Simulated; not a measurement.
# Simulated STM of Pt(100)-(2x1) missing row

Wanted: filled- and empty-state images of Pt(100)-(2x1) missing row.

Main program and level: unnamed code; plane-wave DFT, r2SCAN, built-in PAW, in the first sound run; inputs show where later runs differ.

### Step 1. The structure

The cell holds 7 atoms: 7 Pt. Its edges and angles: a = 5.544 Å, b = 2.772 Å, c = 22.880 Å, α = 90.0°, β = 90.0°, γ = 90.0°. Vacuum lies along c.

### Step 2. Relaxation

The structure is relaxed first, because levels and dipoles at a surface follow the positions of the outer atoms.

Contents of input.yaml:

```yaml
crystal:
  lattice:
    - [5.5437171645, 0.0, 0.0]
    - [0.0, 2.7718585823, 0.0]
    - [0.0, 0.0, 22.88]
  atoms:
    - { symbol: Pt, position: [0.25, 0.5, 0.3715034965] }
    - { symbol: Pt, position: [0.75, 0.5, 0.3715034965] }
    - { symbol: Pt, position: [0.0, 0.0, 0.4571678322] }
    - { symbol: Pt, position: [0.5, 0.0, 0.4571678322] }
    - { symbol: Pt, position: [0.25, 0.5, 0.5428321678] }
    - { symbol: Pt, position: [0.75, 0.5, 0.5428321678] }
    - { symbol: Pt, position: [0.0, 0.0, 0.6284965035] }
kpoints:
  mp_grid: { grid: [5, 10, 1] }
hamiltonian:
  xc: r2scan
scf:
  occupations: { method: fermi_dirac, width: 0.1 }
  convergence: { dr2_threshold: 1.0e-08 }
efield:
  axis: 3
  dipole_correction: true
  ramp_position: 0.97
  ramp_width: 0.06
relax:
  f_tol: 0.015
  max_steps: 90
  constraints: [{ sites: [0, 1, 2, 3] }]
output:
  write_potential: true
  write_density: true
  volumetric_format: npy
```

The run is started by

```sh
$ dft run input.yaml --threads 4 --pin off --max-ram 6144MiB --backend cpu --events-out ev --progress --plain --runs-dir out
```

Numbers of over 12 decimals in the logs are rounded to 6 here.

The log of the run:

```text
Engine: dft, aarch64-unknown-linux-gnu
Pseudopotentials: kind: paw
Pseudopotential: Pt, paw, valence charge 18, recommended cutoff 500 eV (meta_gga), Pt.paw
Functional definition: r2SCAN
  parameter k0 = 0.174
  parameter k1 = 0.065
  parameter a1 = 4.9479
  exchange = r2scan_x(k0 = k0, k1 = k1, a1 = a1)
  correlation = r2scan_c
Crystal: 7 atoms, lattice volume = 351.583 Å³
Basis set: ecut = 500 eV, 8917 PW (Γ), exchange–correlation on 180×96×720 points (64 copies of the dense FFT grid, shifted against one another)
Bands: 76, of which v1, the nominal top of the filled ones, is band 63 counted from 1 (62 counted from 0)
Symmetry: 4 space group operations
Space group: Pmm2 (ITA 25), of the structure as read, at distance tolerance 7.1e-5 Å
k-points: 18 of 50
Non-local potential: Pt, projectors of the file, l = 0: 3, l = 1: 2, l = 2: 2, l = 3: 1
PAW form: soft (Blöchl's): semilocal exchange-correlation on the pseudo side does not see the compensation charge
PAW frozen core: Pt, regenerated for the run's functional (the file was generated under x = pbe(κ = 0.804, μ = 0.219515), c = pbe(β = 0.066725))
PAW one-centre angular grid: Pt, 590 points (default); XC on 160 Gauss nodes
Initial density: superposition of atomic densities (neutral atoms: chi_scale 0, normalization atom), corrected by the library's trained network
Initial wavefunctions: pseudopotential atomic-orbital guess
Functional: x = r2scan, c = r2scan; τ floored in thin density (d = 2e-4 eV/Å³)
SCF iter   1: F=—  HF=-87753.375349 eV  |F-HF|=—  |Δ(HF+E_count)|=         —  Δρ=1.03e-2  dr2=6.82e-1  dr2_τ=9.03e-2  ethr=1.77e-3  p=0.022 e·Å  D=1.14e-2 V/Å  ΔV_dip=-0.26 eV  dr2_dipole=8.10e-2  V_vac-E_F(+/−)=5.35/5.61 eV  ⟨swp⟩=8.3  Hψ=6013  notcnv=0  defer=19
efield: sawtooth ramp at fractional position 0.9700 (set: `efield.ramp_position`, or a place that a band, a saddle search or an elastic batch's reference lends), width 0.0600; the density the first Hamiltonian is built on has a dipole p = 0.022 e·Å; the dipole correction subtracts the counter field D = 1.14e-2 V/Å, which shifts the + side's vacuum level by -0.26 eV against the − side's; the planar-averaged density in the ramp window peaks in size at 1.3e-5 e/Å³
preconditioner: auto → LDOS  [metal: Δε(μ)=0.016 eV  Ē_g=7.236 eV  σ=0.100 eV  W_gap=0.04  n_scr=58 (ndim 8)  ℏωp=16.6 eV  f_vac=0.620  D(μ)=12.44/eV (n_scr^D=88)  β→1.0]
SCF iter   2: F=—  HF=-87753.455864 eV  |F-HF|=—  |Δ(HF+E_count)|=   8.05e-2  Δρ=7.81e-3  dr2=2.26e-1  dr2_τ=2.95e-2  ethr=5.41e-4  p=0.036 e·Å  D=1.84e-2 V/Å  ΔV_dip=-0.42 eV  dr2_dipole=3.74e-3  V_vac-E_F(+/−)=5.25/5.67 eV  ⟨swp⟩=2.8  Hψ=2531  notcnv=0  defer=53
SCF iter   3: F=—  HF=-87753.407713 eV  |F-HF|=—  |Δ(HF+E_count)|=   4.82e-2  Δρ=2.20e-3  dr2=8.31e-2  dr2_τ=2.93e-3  ethr=1.79e-4  p=0.034 e·Å  D=1.74e-2 V/Å  ΔV_dip=-0.40 eV  dr2_dipole=4.83e-3  V_vac-E_F(+/−)=5.27/5.67 eV  ⟨swp⟩=2.3  Hψ=2640  notcnv=0  defer=53
SCF iter   4: F=—  HF=-87753.402498 eV  |F-HF|=—  |Δ(HF+E_count)|=   5.21e-3  Δρ=1.27e-3  dr2=1.32e-2  dr2_τ=4.07e-4  ethr=6.59e-5  p=0.038 e·Å  D=1.97e-2 V/Å  ΔV_dip=-0.45 eV  dr2_dipole=5.16e-4  V_vac-E_F(+/−)=5.27/5.72 eV  ⟨swp⟩=2.1  Hψ=2060  notcnv=0  defer=53
SCF iter   5: F=—  HF=-87753.401569 eV  |F-HF|=—  |Δ(HF+E_count)|=   9.29e-4  Δρ=4.53e-4  dr2=2.49e-3  dr2_τ=3.98e-5  ethr=1.05e-5  p=0.039 e·Å  D=2.01e-2 V/Å  ΔV_dip=-0.46 eV  dr2_dipole=1.14e-8  V_vac-E_F(+/−)=5.25/5.71 eV  ⟨swp⟩=2.4  Hψ=1896  notcnv=0  defer=53
SCF iter   6: F=—  HF=-87753.401626 eV  |F-HF|=—  |Δ(HF+E_count)|=   5.70e-5  Δρ=1.51e-4  dr2=3.81e-4  dr2_τ=9.24e-6  ethr=1.97e-6  p=0.040 e·Å  D=2.04e-2 V/Å  ΔV_dip=-0.47 eV  dr2_dipole=4.56e-6  V_vac-E_F(+/−)=5.25/5.71 eV  ⟨swp⟩=1.6  Hψ=1460  notcnv=0  defer=53
SCF iter   7: F=—  HF=-87753.401632 eV  |F-HF|=—  |Δ(HF+E_count)|=   6.38e-6  Δρ=6.83e-5  dr2=4.67e-5  dr2_τ=1.05e-6  ethr=3.02e-7  p=0.040 e·Å  D=2.04e-2 V/Å  ΔV_dip=-0.47 eV  dr2_dipole=4.57e-6  V_vac-E_F(+/−)=5.24/5.71 eV  ⟨swp⟩=1.9  Hψ=1685  notcnv=0  defer=53
SCF iter   8: F=—  HF=-87753.401629 eV  |F-HF|=—  |Δ(HF+E_count)|=   3.94e-6  Δρ=2.59e-5  dr2=6.04e-6  dr2_τ=2.14e-7  ethr=3.70e-8  p=0.040 e·Å  D=2.03e-2 V/Å  ΔV_dip=-0.47 eV  dr2_dipole=4.48e-7  V_vac-E_F(+/−)=5.25/5.71 eV  ⟨swp⟩=1.9  Hψ=1703  notcnv=0  defer=53
SCF iter   9: F=—  HF=-87753.401626 eV  |F-HF|=—  |Δ(HF+E_count)|=   2.84e-6  Δρ=1.38e-5  dr2=1.30e-6  dr2_τ=2.09e-8  ethr=4.79e-9  p=0.039 e·Å  D=2.03e-2 V/Å  ΔV_dip=-0.46 eV  dr2_dipole=2.88e-10  V_vac-E_F(+/−)=5.25/5.71 eV  ⟨swp⟩=2.0  Hψ=1785  notcnv=0  defer=53
SCF iter  10: F=—  HF=-87753.401626 eV  |F-HF|=—  |Δ(HF+E_count)|=   7.53e-8  Δρ=7.80e-6  dr2=5.45e-7  dr2_τ=7.76e-9  ethr=1.03e-9  p=0.039 e·Å  D=2.03e-2 V/Å  ΔV_dip=-0.46 eV  dr2_dipole=4.99e-9  V_vac-E_F(+/−)=5.25/5.71 eV  ⟨swp⟩=1.9  Hψ=1715  notcnv=0  defer=53
SCF iter  11: F=—  HF=-87753.401626 eV  |F-HF|=—  |Δ(HF+E_count)|=   6.72e-8  Δρ=2.25e-6  dr2=4.56e-8  dr2_τ=1.77e-9  ethr=4.33e-10  p=0.039 e·Å  D=2.03e-2 V/Å  ΔV_dip=-0.46 eV  dr2_dipole=1.80e-9  V_vac-E_F(+/−)=5.25/5.71 eV  ⟨swp⟩=1.6  Hψ=1473  notcnv=0  defer=53
SCF iter  12: F=-87753.401626 eV  HF=-87753.401626 eV  |F-HF|=1.12e-9  |Δ(HF+E_count)|=   1.02e-8  Δρ=8.21e-7  dr2=4.65e-9  dr2_τ=4.03e-10  ethr=7.94e-12  p=0.039 e·Å  D=2.03e-2 V/Å  ΔV_dip=-0.46 eV  dr2_dipole=3.68e-10  V_vac-E_F(+/−)=5.25/5.71 eV  ⟨swp⟩=10.2  Hψ=9710  notcnv=0
SCF 1 converged in 12 iterations: F = -87753.401626 eV  dr2 = 4.65e-9
  greatest PAW one-centre occupation: 1.000 electrons in one spin orbital (limit 2), on the Pt atom at site 3 (counted from 0), in its partial waves of l = 0
relax step   1: F+E_penalty+E_count = -87753.40162584 eV  Δ(F+E_penalty+E_count) = +0.000e0 eV  max|allowed force component| = 1.357e0 eV/Å  Δτ_max = 0.0000 Å  (12 SCF iters, accepted)
Initial density: handed on by an earlier stage of this run
Initial wavefunctions: those handed on with the density
SCF iter   1: F=—  HF=-87752.367192 eV  |F-HF|=—  |Δ(HF+E_count)|=         —  Δρ=2.28e-2  dr2=1.43e1  dr2_τ=9.17e0  ethr=3.10e-3  p=0.039 e·Å  D=2.03e-2 V/Å  ΔV_dip=-0.46 eV  dr2_dipole=4.59e0  V_vac-E_F(+/−)=5.13/5.59 eV  ⟨swp⟩=4.5  Hψ=3261  notcnv=0  defer=38
[...]
SCF iter   9: F=-87753.600788 eV  HF=-87753.600788 eV  |F-HF|=4.12e-9  |Δ(HF+E_count)|=   1.55e-8  Δρ=1.48e-6  dr2=9.10e-9  dr2_τ=1.02e-9  ethr=7.94e-12  p=0.038 e·Å  D=1.97e-2 V/Å  ΔV_dip=-0.45 eV  dr2_dipole=2.25e-13  V_vac-E_F(+/−)=5.26/5.71 eV  ⟨swp⟩=9.1  Hψ=10570  notcnv=0
SCF 4 converged in 9 iterations: F = -87753.600788 eV  dr2 = 9.10e-9
relax step   4: F+E_penalty+E_count = -87753.60078762 eV  Δ(F+E_penalty+E_count) = -1.350e-3 eV  max|allowed force component| = 5.336e-3 eV/Å  Δτ_max = 0.0185 Å  (9 SCF iters, accepted)
NSCF: frozen V_eff on 18 k-points
the band table was solved once a step of the walk had ended and its energy, with any forces and stress, was formed, with the checks that follow a solve (7448 applications of the Hamiltonian). They found nothing against the state; the energy, forces and stress were not computed again (output.eigenvalues in the input reference)
iter 1 solved again at ethr=7.27e-12 eV; its pass at ethr=3.10e-3 eV (dr2=9.17e-9 eV) is discarded
SCF iter   1: F=—  HF=-87753.600788 eV  |F-HF|=—  |Δ(HF+E_count)|=         —  Δρ=1.48e-6  dr2=9.10e-9  dr2_τ=1.02e-9  ethr=7.27e-12  p=0.038 e·Å  D=1.97e-2 V/Å  ΔV_dip=-0.45 eV  dr2_dipole=2.20e-13  V_vac-E_F(+/−)=5.26/5.71 eV  ⟨swp⟩=1.5  Hψ=4220  notcnv=0
efield: sawtooth ramp at fractional position 0.9700 (kept from the solve that this one continues, or follows in the run), width 0.0600; the density the first Hamiltonian is built on has a dipole p = 0.038 e·Å; the dipole correction subtracts the counter field D = 1.97e-2 V/Å, which shifts the + side's vacuum level by -0.45 eV against the − side's; the planar-averaged density in the ramp window peaks in size at 3.9e-6 e/Å³
preconditioner: auto → LDOS  [metal: Δε(μ)=0.038 eV  Ē_g=7.398 eV  σ=0.100 eV  W_gap=0.09  n_scr=58 (ndim 8)  ℏωp=16.6 eV  f_vac=0.627  D(μ)=12.10/eV (n_scr^D=80)  β→1.0]
SCF iter   2: F=—  HF=-87753.600788 eV  |F-HF|=—  |Δ(HF+E_count)|=   1.17e-8  Δρ=1.16e-6  dr2=1.52e-8  dr2_τ=6.07e-10  ethr=7.22e-12  p=0.038 e·Å  D=1.97e-2 V/Å  ΔV_dip=-0.45 eV  dr2_dipole=4.59e-10  V_vac-E_F(+/−)=5.26/5.71 eV  ⟨swp⟩=10.0  Hψ=9696  notcnv=0
iter 3 met the thresholds in force, and the SCF goes on: an eigenvalue changes by 4.00 meV, over its tolerance of 3.16 meV (output.eigenvalues, Limitations)
SCF iter   3: F=-87753.600788 eV  HF=-87753.600788 eV  |F-HF|=1.12e-9  |Δ(HF+E_count)|=   4.13e-9  Δρ=3.85e-7  dr2=1.28e-9  dr2_τ=3.05e-11  ethr=7.22e-12  p=0.038 e·Å  D=1.97e-2 V/Å  ΔV_dip=-0.45 eV  dr2_dipole=7.66e-11  V_vac-E_F(+/−)=5.26/5.71 eV  ⟨swp⟩=7.9  Hψ=9410  notcnv=0
iter 4 met the thresholds in force, and the SCF goes on: an eigenvalue changes by 3.46 meV, over its tolerance of 3.16 meV (output.eigenvalues, Limitations)
SCF iter   4: F=-87753.600788 eV  HF=-87753.600788 eV  |F-HF|=3.35e-10  |Δ(HF+E_count)|=   1.63e-9  Δρ=1.79e-7  dr2=2.71e-10  dr2_τ=9.67e-12  ethr=1.01e-12  p=0.038 e·Å  D=1.97e-2 V/Å  ΔV_dip=-0.45 eV  dr2_dipole=4.55e-12  V_vac-E_F(+/−)=5.26/5.71 eV  ⟨swp⟩=6.5  Hψ=8226  notcnv=0
Mixer restart at iter 4: flushing history
SCF iter   5: F=-87753.600788 eV  HF=-87753.600788 eV  |F-HF|=5.34e-8  |Δ(HF+E_count)|=   2.72e-9  Δρ=1.65e-6  dr2=5.00e-8  dr2_τ=1.30e-9  ethr=1.00e-12  p=0.038 e·Å  D=1.97e-2 V/Å  ΔV_dip=-0.45 eV  dr2_dipole=5.07e-9  V_vac-E_F(+/−)=5.26/5.71 eV  ⟨swp⟩=2.7  Hψ=2590  notcnv=0  κ⁻¹=1.0e0(r=1)
SCF iter   6: F=-87753.600787 eV  HF=-87753.600788 eV  |F-HF|=2.40e-7  |Δ(HF+E_count)|=   1.11e-9  Δρ=1.80e-6  dr2=1.75e-7  dr2_τ=1.50e-9  ethr=1.00e-12  p=0.038 e·Å  D=1.97e-2 V/Å  ΔV_dip=-0.45 eV  dr2_dipole=6.74e-8  V_vac-E_F(+/−)=5.26/5.71 eV  ⟨swp⟩=2.0  Hψ=1954  notcnv=0  κ⁻¹=3.7e-2(r=2)
SCF iter   7: F=-87753.600788 eV  HF=-87753.600788 eV  |F-HF|=5.08e-9  |Δ(HF+E_count)|=   2.84e-9  Δρ=5.21e-7  dr2=5.04e-9  dr2_τ=1.31e-10  ethr=1.00e-12  p=0.038 e·Å  D=1.97e-2 V/Å  ΔV_dip=-0.45 eV  dr2_dipole=2.13e-10  V_vac-E_F(+/−)=5.26/5.71 eV  ⟨swp⟩=7.6  Hψ=8641  notcnv=0
SCF 5 converged in 7 iterations: F = -87753.600788 eV  dr2 = 5.04e-9
NSCF: frozen V_eff on 18 k-points
the band table was solved once a step of the walk had ended and its energy, with any forces and stress, was formed, with the checks that follow a solve (6005 applications of the Hamiltonian). They found nothing against the state; the energy, forces and stress were not computed again (output.eigenvalues in the input reference)
WARN: The output density's exchange-correlation potential varies sharply where the density is thin. Do not read a vacuum level from v_tot or v_xc, or from such a field of the output density. On a cell that repeats whose density bears no net charge and no dipole along the vacuum's axis use v_es (v_loc + v_h of the components); under efield.dipole_correction with no amplitude use v_es + v_field, which holds any externa [...]
SCF converged after 7 iterations
an eigenvalue changed by more than its tolerance at an iteration that met the thresholds in force, so the SCF went on 2 times, its first undamped step at iteration 4: the last check found none over its tolerance
Free energy (F): -87753.600788 eV
Harris-Foulkes:  -87753.600788 eV  (|F-HF|=5.08e-9)
Internal energy: -87753.221081 eV  (E = F + TS)
E sigma→0 (E₀):  -87753.410935 eV
Entropy (-TS):   -0.379706 eV (-54.244 meV/atom)
Fermi energy:    3.069336 eV
Dipole field:    D = 0.019732 V/Å  (p = 0.038339 e·Å, saw-weighted, corrected)
Work function:   Φ+ = 5.2623 eV   Φ− = 5.7138 eV
Levels:          The Fermi level and band energies are counted from a zero that moves with the ramp; work functions are not
--- Per-component energies (eV) ---
  E_band       = -3507.246840
  E_kinetic    = 4459.855980
  E_local      = -185206.328038  (includes V_loc(G=0)·N_el)
  E_nonlocal   = 1418.074026
  E_hartree    = 90055.051135
  E_xc         = -1744.560421
  E_vxc        = -2354.716865  (∫ρ·V_xc dr)
  E_paw        = -66360.855772  (= ΣΔE_a)
  E_vpaw       = -2086.867940  (= ΣTr[D̂ρ^β])
  E_aug_tail   = 0.001057  (compensation charges beyond the density's cutoff)
  E_vtau       = 151.495810  (kinetic-family band-sum trace: ∫τ·v_τ [+ j·A + Jᵃ·Aᵃ] dr)
  E_efield     = 0.000378  (sawtooth field / dipole correction)
  E_vefield    = 1.122975  (∫n·V_field dr)
  E_ewald      = 69627.161034
  E_core_change = -1.620461  (= ΣΔE_core)
  E_smearing   = -0.379706  (= −TS)
  E_closure    = -0.000000  (closes the sum)
  Σ components = -87753.600788   (vs F -87753.600788, Δ=0.00e0)
--- Forces (eV/Å), atoms counted from 1 ---
  atom   1  Pt     0.03867765     0.00000000     0.17400320
  atom   2  Pt    -0.03867765     0.00000000     0.17400320
  atom   3  Pt     0.00000000     0.00000000    -0.51772113
  atom   4  Pt     0.00000000     0.00000000     0.17159619
  atom   5  Pt    -0.00530620     0.00000000     0.00081911
  atom   6  Pt     0.00530620     0.00000000     0.00081911
  atom   7  Pt     0.00000000     0.00000000    -0.00354965
  max |Σ_I F_I| component: 3.00e-5 eV/Å
--- Band table (eV; the first three rows and the last of 18) ---
  k-point 0: bands = [... 59 lower, 2.4527, 2.7146, 2.8186, 3.0628, 3.2309, 3.3000, 3.3927, 3.8494, ... 9 higher]
  k-point 1: bands = [... 59 lower, 2.4668, 2.4718, 2.6614, 2.9131, 2.9271, 3.0447, 3.3834, 4.6263, ... 9 higher]
  k-point 2: bands = [... 59 lower, 2.2147, 2.4936, 2.7102, 2.9746, 3.1537, 3.3202, 3.4248, 5.4362, ... 9 higher]
  k-point 17: bands = [... 59 lower, 3.0037, 3.1403, 3.2013, 3.3486, 5.6482, 5.7236, 6.0679, 6.2023, ... 9 higher]
--- Relaxed structure (4 steps of the walk, 4 accepted, 0 SCFs on fresh bases) ---
  F+E_penalty+E_count = -87753.60078762 eV   max|allowed force component| = 5.336e-3 eV/Å
  atoms:
    - { symbol: Pt, position: [0.25, 0.5, 0.3715034965] }
    - { symbol: Pt, position: [0.750000, 0.5, 0.3715034965] }
    - { symbol: Pt, position: [0.0, 0.0, 0.457168] }
    - { symbol: Pt, position: [0.5, 0.0, 0.457168] }
    - { symbol: Pt, position: [0.263008, 0.5, 0.542973] }
    - { symbol: Pt, position: [0.736992, 0.5, 0.542973] }
    - { symbol: Pt, position: [0.0, 0.0, 0.618616] }
```

Wall time 2.4 min (4 threads of Arm Neoverse V2, shared host); peak memory 1.9 GiB; 9.5 min of CPU time.

The steps of the relaxation:

```
step  energy less that of the first step (eV)  largest force component (eV/Å)
   1                                   0.0000                          1.3574
   2                                  -0.1818                          0.3612
   3                                  -0.1978                          0.0685
   4                                  -0.1992                          0.0053
```

The run keeps the 4 symmetry operations that it works with, so distortions that break them were not tested.

The atoms that moved most (Å):

```csv
atom,dx,dy,dz,length
Pt7,0.000,0.000,-0.226,0.226
Pt6,-0.072,0.000,0.003,0.072
Pt5,0.072,0.000,0.003,0.072
```

The relaxed structure:

```cif
data_structure
_symmetry_space_group_name_H-M 'P 1'
_symmetry_Int_Tables_number 1
_cell_length_a 5.5437
_cell_length_b 2.7719
_cell_length_c 22.8800
_cell_angle_alpha 90.000
_cell_angle_beta 90.000
_cell_angle_gamma 90.000
_cell_volume 351.58
loop_
_atom_site_label
_atom_site_type_symbol
_atom_site_fract_x
_atom_site_fract_y
_atom_site_fract_z
_atom_site_occupancy
Pt1 Pt 0.25000 0.50000 0.37150 1
Pt2 Pt 0.75000 0.50000 0.37150 1
Pt3 Pt 0.00000 0.00000 0.45717 1
Pt4 Pt 0.50000 0.00000 0.45717 1
Pt5 Pt 0.26301 0.50000 0.54297 1
Pt6 Pt 0.73699 0.50000 0.54297 1
Pt7 Pt 0.00000 0.00000 0.61862 1
```

Numbers from this step:

| Item | Value |
| --- | --- |
| energy at zero smearing | -87753.4109 eV |
| work function, upper face | 5.262 eV |
| work function, lower face | 5.714 eV |
| dipole along the normal | 0.03834 e·Å |
| step between the vacuum levels | -0.4515 eV |

The relaxation took 4 steps and lowered the energy by 0.20 eV; the largest force on the free atoms ends at 0.0053 eV/Å.

The work function of the upper face is 5.26 eV.

(Continued in part 2 of 3.)

[Logs are printed without paths, hosts, clocks, repeated set-up lines and the standing remarks that a program may print on its own settings, such as how far it seeks lower states.]

[Hosts, paths, dates, database ids (printed as entryN), source tags and the programs' standing remarks are cut or masked in the printed files.]
